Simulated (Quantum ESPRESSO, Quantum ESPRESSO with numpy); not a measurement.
Entries from a set of simulations; values are calculated unless marked as measured.

## Carriers in MgH2 (invented, CdI2 type)

The structure is trigonal, space group P-3m1 (No. 164). Conventional cell: a = 2.967 Å, b = 2.967 Å, c = 4.184 Å, α = 90.00°, β = 90.00°, γ = 120.00°. Nearest to Mg lie 6 H at 1.95 Å. Nearest to H lie 3 Mg at 1.95 Å. Farther neighbours are not listed.

```yaml
method: DFT LDA, scalar-relativistic, plane waves, GBRV ultrasoft pseudopotentials
program: Quantum ESPRESSO 7.5 and Quantum ESPRESSO with numpy post-processing
settings_of_one_run: cutoff 45 Ry, 9×9×4 k-mesh, fixed occupations, SCF threshold 1.00e-11 Ry
cost: 8 runs, 65 s in all on 4 MPI ranks of Intel Xeon Platinum 8488C (Sapphire Rapids), shared host (the runs of this entry)
notes: The structure was built from a prototype and need not be the compound’s stable phase. Semilocal functionals usually give gaps that are too small, and light masses that are too light along with them. The structure was built on a prototype and is not known to exist; its stability against other structures was not tested.
gap: 3.488 eV, indirect
valence_band_maximum: Γ–K at 0.55
conduction_band_minimum: k = (0, 0.45, -0.39)
electron_masses_m: 0.271, 0.735, 1.06
electron_valleys: 6
hole_masses_m: 0.588, 0.868, 3.41
hole_valleys: 6
seebeck_coefficient_at_300_k_n_type_1e19_cm_minus3_x_y_z: -381, -381, -377 µV/K
seebeck_coefficient_at_300_k_p_type_1e19_cm_minus3_x_y_z: 495, 495, 497 µV/K
```

MgH2 (invented, CdI2 type) has an indirect gap of 3.49 eV at this level, from Γ–K at 0.55 to k = (0, 0.45, -0.39), with conductivity masses of 0.50 mₑ (from the curvature) for electrons and 0.95 mₑ for holes. The conduction valley is strongly anisotropic: its heaviest mass is 3.9 times its lightest.

[Launcher and loader lines and one remark on files are left out of these logs.]

[Logs are printed without paths, hosts, clocks, repeated set-up lines and the standing remarks that a program may print on its own settings, such as how far it seeks lower states.]

[Hosts, paths, dates, database ids (printed as entryN), source tags and the programs' standing remarks are cut or masked in the printed files.]
